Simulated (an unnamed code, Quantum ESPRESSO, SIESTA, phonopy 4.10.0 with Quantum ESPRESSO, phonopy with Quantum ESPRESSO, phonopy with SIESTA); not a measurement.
# MgPbS3 (Pm-3m): converging finite-displacement phonons

Aim: how the phonons of MgPbS3 (Pm-3m) from displaced cells move with one setting.

Main program and level: Quantum ESPRESSO 7.5; DFT LDA, plane waves, GBRV ultrasoft pseudopotentials (first level).

The structure was built from a prototype and need not be the compound's stable phase.

### 1. Set-up

It takes space group Pm-3m (No. 221, cubic). The conventional cell has a = 5.125 Å, b = 5.125 Å, c = 5.125 Å, α = 90.00°, β = 90.00°, γ = 90.00°. Nearest to Mg lie 12 S at 3.62 Å. Pb has 6 S at 2.56 Å nearest. Nearest to S lie 2 Pb at 2.56 Å. Farther neighbours and most contacts between anions are not listed.

### 2. A first look

A cheap run with smearing and empty bands tells whether the crystal has a gap, which sets the smearing width and the k meshes later on.

This step: DFT LDA, scalar-relativistic, plane waves, PAW; PAW set soft_1 (unnamed code).

Input file input.yaml:

```yaml
crystal:
  lattice:
    - [5.1254, 0.0, 0.0]
    - [0.0, 5.1254, 0.0]
    - [0.0, 0.0, 5.1254]
  atoms:
    - { symbol: Mg, position: [0.0, 0.0, 0.0] }
    - { symbol: Pb, position: [0.5, 0.5, 0.5] }
    - { symbol: S, position: [0.5, 0.5, 0.0] }
    - { symbol: S, position: [0.5, 0.0, 0.5] }
    - { symbol: S, position: [0.0, 0.5, 0.5] }
kpoints:
  mp_grid: { grid: [4, 4, 4] }
hamiltonian:
  xc: lda
  pseudopotentials: { kind: paw, paw: { folder: soft_1 }, xc_functional: pbe }
scf:
  occupations: { method: gaussian, width: 0.1 }
output:
  forces: true
  stress: true
  eigenvalues: true
```

Launch:

```bash
> dft run input.yaml --threads 4 --pin off --max-ram 9216MiB --backend cpu --events-out ev --progress --plain --runs-dir out
```

Numbers of over 12 decimals in the logs are rounded to 6 here.

Log:

```text
Engine: dft, x86_64-unknown-linux-gnu
Pseudopotentials: kind: paw
Pseudopotential: Mg, paw, valence charge 10, recommended cutoff 420 eV (normal), soft_1/Mg.paw
Pseudopotential: Pb, paw, valence charge 14, recommended cutoff 420 eV (normal), soft_1/Pb.paw
Pseudopotential: S, paw, valence charge 6, recommended cutoff 420 eV (normal), soft_1/S.paw
Functional definition: SPW92
  exchange = slater_x
  correlation = pw_c
Crystal: 5 atoms, lattice volume = 134.643 Å³
Basis set: ecut = 420 eV, 2601 PW (Γ)
Bands: 26, of which v1, the nominal top of the filled ones, is band 21 counted from 1 (20 counted from 0)
Symmetry: 48 space group operations
Space group: Pm-3m (ITA 221), of the structure as read, at distance tolerance 5.1e-5 Å
k-points: 10 of 64
Non-local potential: Mg, projectors of the file, l = 0: 3, l = 1: 2, l = 2: 1
Non-local potential: Pb, projectors of the file, l = 0: 2, l = 1: 2, l = 2: 2, l = 3: 1
[...]
--- Forces (eV/Å), atoms counted from 1 ---
  atom   1  Mg    -0.00000000    -0.00000000     0.00000000
  atom   2  Pb     0.00000000    -0.00000000     0.00000000
  atom   3  S     -0.00000000     0.00000000     0.00000000
  atom   4  S     -0.00000000    -0.00000000    -0.00000000
  atom   5  S      0.00000000     0.00000000     0.00000000
  max |Σ_I F_I| component: 5.43e-29 eV/Å
--- Stress (GPa, compression-positive) ---
       -2.107044       0.000000       0.000000
        0.000000      -2.107044       0.000000
        0.000000       0.000000      -2.107044
  P = ⅓ Tr σ = -2.1070 GPa (-21.070 kbar)
--- Band table (eV; the first three rows and the last of 10) ---
  k-point 0: bands = [... 17 lower, 3.6639, 3.6639, 3.6972, 3.6972, 3.6972, 4.1804, 9.9990, 9.9990, ... 1 higher]
  k-point 1: bands = [... 17 lower, 3.4041, 3.4041, 3.4963, 3.7149, 3.7149, 5.5291, 8.7956, 9.7480, ... 1 higher]
  k-point 2: bands = [... 17 lower, 3.1217, 3.3163, 3.7500, 3.7500, 5.7582, 5.8443, 7.8223, 9.4517, ... 1 higher]
  k-point 9: bands = [... 17 lower, 4.1740, 4.1863, 4.7329, 4.7329, 4.7329, 7.7151, 7.7151, 7.7151, ... 1 higher]
[key lines of the parts left out:]
SCF converged after 9 iterations
Free energy (F): -16112.955724 eV
Fermi energy:    4.251796 eV
```

Run time: 1.6 s. Hardware: 4 threads of AMD EPYC 9B14 (Zen 4), shared host; peak memory 0.44 GiB.

Numbers from this step:

* pressure: -2.107 GPa
* volume per atom: 26.93 Å³
* gap on the k-mesh: 0 eV

No gap opens on this mesh, so smearing is kept; the start stands at -2.1 GPa.

### 3. Relaxing the cell, Quantum ESPRESSO LDA

A level has its own equilibrium cell, which is sought here; levels that aren't relaxed below take the first one's cell. Plane waves with GBRV ultrasoft potentials: the basis doesn't move with the atoms and converges with the cutoff.

This step: DFT LDA, plane waves, GBRV ultrasoft pseudopotentials (Quantum ESPRESSO 7.5).

Input file relax.py:

```python
import os
import numpy as np
from ase.io import read, write
from ase.calculators.espresso import Espresso, EspressoProfile
from ase.constraints import FixSymmetry
from ase.optimize import BFGS
from ase.filters import FrechetCellFilter

def calculator(label):
    return Espresso(profile=EspressoProfile(command='mpirun -n 4 pw.x -nk 4', pseudo_dir=os.path.abspath('pseudo')), directory=label,
                    pseudopotentials={'Mg': 'Mg.upf', 'Pb': 'Pb.upf', 'S': 'S.upf'}, kpts=(8, 8, 8),
                    input_data=dict(ecutwfc=61.0, ecutrho=366.0, occupations='smearing', smearing='fd', degauss=0.00735, conv_thr=1e-10,
                                    mixing_beta=0.7, electron_maxstep=200, tprnfor=True, tstress=True))

atoms = read('POSCAR')
atoms.set_constraint(FixSymmetry(atoms, symprec=1e-3))
atoms.calc = calculator('relax')
opt = BFGS(FrechetCellFilter(atoms), trajectory='relax.traj')
if not opt.run(fmax=0.002, steps=80):
    raise RuntimeError('relaxation not converged')
print('cell', atoms.cell.cellpar().round(4), 'volume per atom', round(atoms.get_volume() / len(atoms), 4))
```

Input file POSCAR:

```
Mg Pb S 
 1.0000000000000000
     5.1254000000000000    0.0000000000000000    0.0000000000000000
     0.0000000000000000    5.1254000000000000    0.0000000000000000
     0.0000000000000000    0.0000000000000000    5.1254000000000000
 Mg  Pb  S  
   1   1   3
Direct
  0.0000000000000000  0.0000000000000000  0.0000000000000000
  0.4999999999999999  0.4999999999999999  0.4999999999999999
  0.4999999999999999  0.4999999999999999  0.0000000000000000
  0.4999999999999999  0.0000000000000000  0.4999999999999999
  0.0000000000000000  0.4999999999999999  0.4999999999999999
```

Launch:

```bash
> python relax.py
```

Log:

```text
[clock times left out]
Step          Energy          fmax
BFGS:    0    -4915.233400        0.456862
BFGS:    1    -4915.241977        0.427617
BFGS:    2    -4915.297922        0.042445
BFGS:    3    -4915.298554        0.003320
BFGS:    4    -4915.298556        0.000000
cell [ 5.03  5.03  5.03 90.   90.   90.  ] volume per atom 25.4524
```

Step by step:

```csv
step,energy less that of the first step (eV),volume (Å³)
1,0.0000,134.64
2,-0.0086,134.12
3,-0.0645,126.65
4,-0.0652,127.31
5,-0.0652,127.26
```

```csv
"conventional cell, symmetrised",before,after,change
a (Å),5.125,5.030,-1.9 %
b (Å),5.125,5.030,-1.9 %
c (Å),5.125,5.030,-1.9 %
volume (Å³/atom),26.93,25.45,-5.5 %
```

The relaxed structure:

```cif
data_structure
_symmetry_space_group_name_H-M 'P 1'
_symmetry_Int_Tables_number 1
_cell_length_a 5.0300
_cell_length_b 5.0300
_cell_length_c 5.0300
_cell_angle_alpha 90.000
_cell_angle_beta 90.000
_cell_angle_gamma 90.000
_cell_volume 127.26
loop_
_atom_site_label
_atom_site_type_symbol
_atom_site_fract_x
_atom_site_fract_y
_atom_site_fract_z
_atom_site_occupancy
Mg1 Mg 0.00000 0.00000 0.00000 1
Pb2 Pb 0.50000 0.50000 0.50000 1
S3 S 0.50000 0.50000 0.00000 1
S4 S 0.50000 0.00000 0.50000 1
S5 S 0.00000 0.50000 0.50000 1
```

Numbers from this step:

| Quantity | Value |
| --- | --- |
| volume per atom | 25.45 Å³ |

The cutoff is raised for this step, since the stress converges more slowly than the forces and a low one would shrink the cell.

### 4. Forces on displaced atoms, Quantum ESPRESSO LDA (own cell)

At the zone centre all cells move alike, so single atoms of the unit cell are moved, by 0.02 Å along the few directions that symmetry leaves unlike. A plane-wave run of another program serves as the yardstick of the series.

Input file forces.py:

```python
import os
import numpy as np
from ase.io import read, write
from ase.calculators.espresso import Espresso, EspressoProfile
from glob import glob

def calculator(label):
    return Espresso(profile=EspressoProfile(command='mpirun -n 4 pw.x -nk 4', pseudo_dir=os.path.abspath('pseudo')), directory=label,
                    pseudopotentials={'Mg': 'Mg.upf', 'Pb': 'Pb.upf', 'S': 'S.upf'}, kpts=(8, 8, 8),
                    input_data=dict(ecutwfc=45.0, ecutrho=270.0, occupations='smearing', smearing='fd', degauss=0.00735, conv_thr=1e-10,
                                    mixing_beta=0.7, electron_maxstep=200, tprnfor=True, tstress=False))

forces = []
for name in sorted(glob('POSCAR-*')):
    atoms = read(name, format='vasp')
    atoms.calc = calculator(name.replace('POSCAR', 'disp'))
    forces.append(atoms.get_forces())
    print(name, 'energy', round(atoms.get_potential_energy(), 6), 'eV  largest force', round(float(abs(forces[-1]).max()), 5), 'eV/A', flush=True)
np.save('forces.npy', np.array(forces))
```

Input file POSCAR:

```
Mg Pb S 
 1.0000000000000000
     5.0299794999999987    0.0000000000000000    0.0000000000000000
     0.0000000000000000    5.0299794999999987    0.0000000000000000
     0.0000000000000000    0.0000000000000000    5.0299794999999987
 Mg  Pb  S  
   1   1   3
Direct
  0.0000000000000000  0.0000000000000000  0.0000000000000000
  0.5000000000000000  0.5000000000000000  0.5000000000000000
  0.5000000000000000  0.5000000000000000  0.0000000000000000
  0.5000000000000000  0.0000000000000000  0.5000000000000000
  0.0000000000000000  0.5000000000000000  0.5000000000000000
```

Input file displace.py:

```python
import phonopy
from phonopy.interface.calculator import read_crystal_structure, write_supercells_with_displacements

cell, info = read_crystal_structure('POSCAR', interface_mode='vasp')
ph = phonopy.Phonopy(cell, supercell_matrix=[1, 1, 1], primitive_matrix='P')
ph.generate_displacements(distance=0.02)
write_supercells_with_displacements('vasp', ph.supercell, ph.supercells_with_displacements)
ph.save('phonopy_disp.yaml')
print(len(ph.supercells_with_displacements), 'displaced supercells of', len(ph.supercell), 'atoms')
```

Launch:

```bash
> python displace.py
> python forces.py
```

Log:

```text
POSCAR-001 energy -4915.292085 eV  largest force 0.04711 eV/A
POSCAR-002 energy -4915.290022 eV  largest force 0.22014 eV/A
POSCAR-003 energy -4915.290452 eV  largest force 0.2012 eV/A
```

The largest force components lie between 0.047 and 0.22 eV/Å. The forces are taken at 45 Ry, well under the cutoff of the relaxation, so they carry a larger basis error.

### 5. Force constants by phonopy, Quantum ESPRESSO LDA (own cell)

Forces over shifts give the constants, symmetry fills in the rest, and the drift of the forces is removed so that the acoustic modes vanish at Γ.

Input file phonons.py:

```python
import numpy as np
import phonopy

ph = phonopy.load('phonopy_disp.yaml', produce_fc=False, is_nac=False)
f = np.load('forces.npy')
ph.forces = f - f.mean(axis=1, keepdims=True)
ph.produce_force_constants()
ph.symmetrize_force_constants()
ph.run_qpoints([[0, 0, 0]])
print('THz', np.round(ph.qpoints.frequencies[0], 3))
ph.set_irreps([0, 0, 0], degeneracy_tolerance=0.05)
ph.show_irreps()
```

Launch:

```bash
> python phonons.py
```

Log:

```text
THz [-5.997 -5.997 -5.997 -5.508 -5.508 -5.508 -0.497 -0.497 -0.497 -0.
 -0.     0.    10.995 10.995 10.995]

-------------------------------
  Irreducible representations
-------------------------------
q-point: [0. 0. 0.]
Point group: m-3m
Point group at q-point: m-3m

Original rotation matrices:

     1         2         3         4         5         6
 --------  --------  --------  --------  --------  --------
  1  0  0  -1  0  0   0 -1  0   0  1  0  -1  0  0   1  0  0
  0  1  0   0 -1  0   1  0  0  -1  0  0   0 -1  0   0  1  0
  0  0  1   0  0 -1   0  0  1   0  0 -1   0  0  1   0  0 -1

     7         8         9        10        11        12
 --------  --------  --------  --------  --------  --------
  0  1  0   0 -1  0   1  0  0  -1  0  0   0 -1  0   0  1  0
 -1  0  0   1  0  0   0 -1  0   0  1  0  -1  0  0   1  0  0
  0  0  1   0  0 -1   0  0 -1   0  0  1   0  0 -1   0  0  1

    13        14        15        16        17        18
 --------  --------  --------  --------  --------  --------
 -1  0  0   1  0  0   0  1  0   0 -1  0   0  0  1   0  0 -1
  0  1  0   0 -1  0   1  0  0  -1  0  0   1  0  0  -1  0  0
  0  0 -1   0  0  1   0  0 -1   0  0  1   0  1  0   0 -1  0

    19        20        21        22        23        24
 --------  --------  --------  --------  --------  --------
  0  0  1   0  0 -1   0  0  1   0  0 -1   0  0  1   0  0 -1
  0 -1  0   0  1  0  -1  0  0   1  0  0   0  1  0   0 -1  0
  1  0  0  -1  0  0   0 -1  0   0  1  0  -1  0  0   1  0  0

    25        26        27        28        29        30
 --------  --------  --------  --------  --------  --------
  0  0 -1   0  0  1   0  0 -1   0  0  1   0  0 -1   0  0  1
  1  0  0  -1  0  0   0 -1  0   0  1  0  -1  0  0   1  0  0
  0 -1  0   0  1  0  -1  0  0   1  0  0   0  1  0   0 -1  0

    31        32        33        34        35        36
 --------  --------  --------  --------  --------  --------
  0  0 -1   0  0  1   0  1  0   0 -1  0   1  0  0  -1  0  0
[...]
37        38        39        40        41        42
 --------  --------  --------  --------  --------  --------
[...]
43        44        45        46        47        48
 --------  --------  --------  --------  --------  --------
[...]
Transformation matrix:

 1.000  0.000  0.000
 0.000  1.000  0.000
 0.000  0.000  1.000

Rotation matrices after transformation matrix:

     E         i        C4        S4       C4^2       sgh
 --------  --------  --------  --------  --------  --------
[...]
C4        S4       C4^2       sgh       C2        sgd
 --------  --------  --------  --------  --------  --------
[...]
C4^2       sgh       C2        sgd       C3        S6
 --------  --------  --------  --------  --------  --------
[...]
C2        sgd       C3        S6        C4        S4
 --------  --------  --------  --------  --------  --------
[...]
C3        S6        C2        sgd       C3        S6
 --------  --------  --------  --------  --------  --------
[...]
C4        S4        C3        S6        C4        S4
 --------  --------  --------  --------  --------  --------
[...]
0  1  0   0 -1  0   0  0  1   0  0 -1   0  0  1   0  0 -1
  1  0  0  -1  0  0   1  0  0  -1  0  0   0 -1  0   0  1  0

    C3        S6        C2        sgd       C3        S6
 --------  --------  --------  --------  --------  --------
  0 -1  0   0  1  0  -1  0  0   1  0  0   0 -1  0   0  1  0
  0  0  1   0  0 -1   0  0  1   0  0 -1   0  0 -1   0  0  1
 -1  0  0   1  0  0   0  1  0   0 -1  0   1  0  0  -1  0  0

    C2        sgd       C3        S6        C4        S4
 --------  --------  --------  --------  --------  --------
 -1  0  0   1  0  0   0  1  0   0 -1  0   1  0  0  -1  0  0
  0  0 -1   0  0  1   0  0 -1   0  0  1   0  0 -1   0  0  1
  0 -1  0   0  1  0  -1  0  0   1  0  0   0  1  0   0 -1  0

Character table:

  1 (  -5.997): T1u
    ( 3,   0.0) ( 3, 180.0) ( 1,   0.0) ( 1, 180.0) ( 1, 180.0) ( 1,   0.0)
    ( 1,   0.0) ( 1, 180.0) ( 1, 180.0) ( 1,   0.0) ( 1, 180.0) ( 1,   0.0)
    ( 1, 180.0) ( 1,   0.0) ( 1, 180.0) ( 1,   0.0) ( 0,   0.0) ( 0,   0.0)
    ( 1, 180.0) ( 1,   0.0) ( 0,   0.0) ( 0,   0.0) ( 1,   0.0) ( 1, 180.0)
    ( 0,   0.0) ( 0,   0.0) ( 1, 180.0) ( 1,   0.0) ( 0,   0.0) ( 0,   0.0)
    ( 1,   0.0) ( 1, 180.0) ( 0,   0.0) ( 0,   0.0) ( 1,   0.0) ( 1, 180.0)
    ( 0,   0.0) ( 0,   0.0) ( 1, 180.0) ( 1,   0.0) ( 0,   0.0) ( 0,   0.0)
    ( 1, 180.0) ( 1,   0.0) ( 0,   0.0) ( 0,   0.0) ( 1,   0.0) ( 1, 180.0)

  4 (  -5.508): T2u
    ( 3,   0.0) ( 3, 180.0) ( 1, 180.0) ( 1,   0.0) ( 1, 180.0) ( 1,   0.0)
    ( 1, 180.0) ( 1,   0.0) ( 1, 180.0) ( 1,   0.0) ( 1,   0.0) ( 1, 180.0)
    ( 1, 180.0) ( 1,   0.0) ( 1,   0.0) ( 1, 180.0) ( 0,   0.0) ( 0,   0.0)
    ( 1,   0.0) ( 1, 180.0) ( 0,   0.0) ( 0,   0.0) ( 1, 180.0) ( 1,   0.0)
    ( 0,   0.0) ( 0,   0.0) ( 1,   0.0) ( 1, 180.0) ( 0,   0.0) ( 0,   0.0)
    ( 1, 180.0) ( 1,   0.0) ( 0,   0.0) ( 0,   0.0) ( 1, 180.0) ( 1,   0.0)
    ( 0,   0.0) ( 0,   0.0) ( 1,   0.0) ( 1, 180.0) ( 0,   0.0) ( 0,   0.0)
    ( 1,   0.0) ( 1, 180.0) ( 0,   0.0) ( 0,   0.0) ( 1, 180.0) ( 1,   0.0)

  7 (  -0.497): T1u
[...]
10 (  -0.000): T1u
[...]
13 (  10.995): T1u
    ( 3,   0.0) ( 3, 180.0) ( 1,   0.0) ( 1, 180.0) ( 1, 180.0) ( 1,   0.0)
    ( 1,   0.0) ( 1, 180.0) ( 1, 180.0) ( 1,   0.0) ( 1, 180.0) ( 1,   0.0)
    ( 1, 180.0) ( 1,   0.0) ( 1, 180.0) ( 1,   0.0) ( 0,   0.0) ( 0,   0.0)
    ( 1, 180.0) ( 1,   0.0) ( 0,   0.0) ( 0,   0.0) ( 1,   0.0) ( 1, 180.0)
    ( 0,   0.0) ( 0,   0.0) ( 1, 180.0) ( 1,   0.0) ( 0,   0.0) ( 0,   0.0)
    ( 1,   0.0) ( 1, 180.0) ( 0,   0.0) ( 0,   0.0) ( 1,   0.0) ( 1, 180.0)
    ( 0,   0.0) ( 0,   0.0) ( 1, 180.0) ( 1,   0.0) ( 0,   0.0) ( 0,   0.0)
    ( 1, 180.0) ( 1,   0.0) ( 0,   0.0) ( 0,   0.0) ( 1,   0.0) ( 1, 180.0)
```

Numbers from this step:

| Quantity | Value |
| --- | --- |
| highest optical zone-centre mode (no LO-TO term) | 366.8 cm⁻¹ |
| lowest optical zone-centre mode | -200.0 cm⁻¹ |

No LO-TO term; unit eigenvectors of the mass-weighted matrix. The modes at Γ (shares of kinetic energy by element, %) (negative means imaginary):

```
mode  frequency (cm⁻¹)  symmetry  Mg %  Pb %  S %
   1            -200.0       T1u    66     0   34
   2            -200.0       T1u    66     0   34
   3            -200.0       T1u    66     0   34
   4            -183.7       T2u     0     0  100
   5            -183.7       T2u     0     0  100
   6            -183.7       T2u     0     0  100
   7             -16.6       T1u    27    28   45
   8             -16.6       T1u    27    28   45
   9             -16.6       T1u    27    28   45
  10               0.0       T1u     7    63   29
  11               0.0       T1u     7    63   29
  12               0.0       T1u     7    63   29
  13             366.8       T1u     0     8   92
  14             366.8       T1u     0     8   92
  15             366.8       T1u     0     8   92
```

Displacements in mode 3 (-200.0 cm⁻¹), the largest set to 1:
```
Mg1  0.13  0.30  1.00
Pb2  0.00  0.01  0.03
S3  -0.06 -0.13 -0.05
S4  -0.06 -0.01 -0.44
S5  -0.01 -0.13 -0.44
```

Displacements in mode 8 (-16.6 cm⁻¹), the largest set to 1:
```
Mg1  0.83 -0.04 -1.00
Pb2 -0.29  0.01  0.35
S3   0.66 -0.03  0.09
S4   0.66  0.00 -0.80
S5  -0.07 -0.03 -0.80
```

The lowest optical mode at Γ is imaginary, 200i cm⁻¹.

### 6. Displaced cells, smearing 0.1 eV

Smearing blurs the Fermi surface: a wide one hides anomalies, a narrow one needs more k-points. Strictly confined atomic orbitals (DZP) keep the basis small; forces then carry an error of the basis and a ripple from the real-space grid.

This step: DFT LDA, numerical atomic orbitals (DZP), PseudoDojo norm-conserving pseudopotentials converted to PSML (SIESTA 5.4.2).

Input file forces.py:

```python
import os
import numpy as np
from ase.io import read, write
from ase.units import Rydberg
from ase.calculators.siesta import Siesta
from ase.calculators.siesta.parameters import Species
from glob import glob

def calculator(label):
    return Siesta(label='siesta', directory=label, command='mpirun -n 4 siesta < PREFIX.fdf > PREFIX.out', xc='PW92', basis_set='DZP',
                  energy_shift=0.002 * Rydberg, mesh_cutoff=800 * Rydberg, spin='non-polarized', pseudo_path=os.path.abspath('pseudo'), symlink_pseudos=True,
                  species=[Species(symbol=e, basis_set='DZP', pseudopotential=e + '.psml') for e in ['Mg', 'Pb', 'S']],
                  fdf_arguments={'kgrid.MonkhorstPack': ['8 0 0 0.0', '0 8 0 0.0', '0 0 8 0.0'], 'SCF.DM.Tolerance': 1e-6, 'MaxSCFIterations': 200, 'SCF.MustConverge': True,
                                 'ElectronicTemperature': '0.1 eV', 'SCF.Mixer.Weight': 0.2, 'SCF.Mixer.History': 8, 'Diag.ParallelOverK': True,
                                 'Grid.CellSampling': ['0.5 0.5 0.0', '0.5 0.0 0.5', '0.0 0.5 0.5']})

forces = []
for name in sorted(glob('POSCAR-*')):
    atoms = read(name, format='vasp')
    atoms.calc = calculator(name.replace('POSCAR', 'disp'))
    forces.append(atoms.get_forces())
    print(name, 'energy', round(atoms.get_potential_energy(), 6), 'eV  largest force', round(float(abs(forces[-1]).max()), 5), 'eV/A', flush=True)
np.save('forces.npy', np.array(forces))
```

POSCAR is that of step 4.

displace.py is that of step 4.

Launch:

```bash
> python displace.py
> python forces.py
```

Log:

```text
POSCAR-001 energy -4424.782477 eV  largest force 0.03711 eV/A
POSCAR-002 energy -4424.780246 eV  largest force 0.25563 eV/A
POSCAR-003 energy -4424.780795 eV  largest force 0.22928 eV/A
```

The largest force components lie between 0.037 and 0.26 eV/Å.

[end of part 1 of 3]

[Host names and launcher messages were left out of these logs when they were recorded.]

[Logs are printed without paths, hosts, clocks, repeated set-up lines and the standing remarks that a program may print on its own settings, such as how far it seeks lower states.]

[Hosts, paths, dates, database ids (printed as entryN), source tags and the programs' standing remarks are cut or masked in the printed files.]
